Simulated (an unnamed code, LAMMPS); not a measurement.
## Liquid Zr at 2800 K (70 atoms): a reference run and its variants

Density of this cell: 5.96 g/cm³. The cell holds 70 atoms: 70 Zr. Its edges and angles: a = 12.118 Å, b = 12.118 Å, c = 12.118 Å, α = 90.0°, β = 90.0°, γ = 90.0°. 70 atoms (70 Zr) placed at random at 5.88 g/cm³, melted at 2800 K for 10 ps at fixed volume with the EAM Zr potential (Mendelev and Ackland, Philos. Mag. Lett. 87, 349 (2007)). Snapshot at the end of a hold of 10 ps at 2800 K and zero pressure.

Geometry: as in the input.

Reference run: Kohn-Sham DFT, PBE, PAW (set soft_2), plane waves (unnamed code), cutoff 420 eV, k-mesh 2×2×2, cold smearing of 0.15 eV.

- r.m.s. force component: 1.087 eV/Å
- pressure: 0.9739 GPa
- spacing of highest filled and lowest empty level: 0.0044 eV
- SCF cycles: 11
- time: 8.6 min on 4 threads of Arm Neoverse V2, shared host

**Question.** The same geometry is run again with each of these changes. How far do the results move, and how long does each run take?
- dispersion D3(BJ)+ATM
- cutoff 250 eV
- support functions low
- Γ point alone

Each row is set against the plane-wave reference (Kohn-Sham DFT, PBE, PAW (set soft_2), plane waves; r.m.s. force component 1.09 eV/Å). Energies are set beside the reference only for runs with its functional, potentials and electron count. The program adds a Pulay correction for the finite basis to its stress, so pressure follows the cutoff otherwise than in a code without one. Times are for 4 threads of Arm Neoverse V2, shared host. The reference's time includes the DOS, ELF and grids, which some other runs skip.

| run | Δ force, r.m.s. (meV/Å) | share of r.m.s. force (%) | Δ energy (meV/atom) | Δ pressure (GPa) | cycles | time | host memory (GiB) |
| --- | --- | --- | --- | --- | --- | --- | --- |
| reference | - | - | - | - | 11 | 8.6 min | 6.9 |
| dispersion D3(BJ)+ATM | 8.07 | 0.743 | - | -2.70 | 11 | 7.8 min | 6.9 |
| cutoff 250 eV | 38.3 | 3.52 | 162 | 0.220 | 11 | 3.4 min | 5.8 |
| support functions low | 1.17 | 0.107 | -0.863 | 0.0243 | 10 | 2.6 min | 3.0 |
| Γ point alone | 123 | 11.4 | 0.275 | -0.0365 | 11 | 37 s | 2.5 |

The change to dispersion D3(BJ)+ATM moves the forces by 8.1 meV/Å r.m.s. (0.74 %). Among numerical settings the force difference runs from 1.2 meV/Å (support functions low) to 123 meV/Å (Γ point alone). Differences between support functions and plane waves include what basis error the plane-wave run still has. 

[Hosts, paths, dates, database ids (printed as entryN), source tags and the programs' standing remarks are cut or masked in the printed files.]
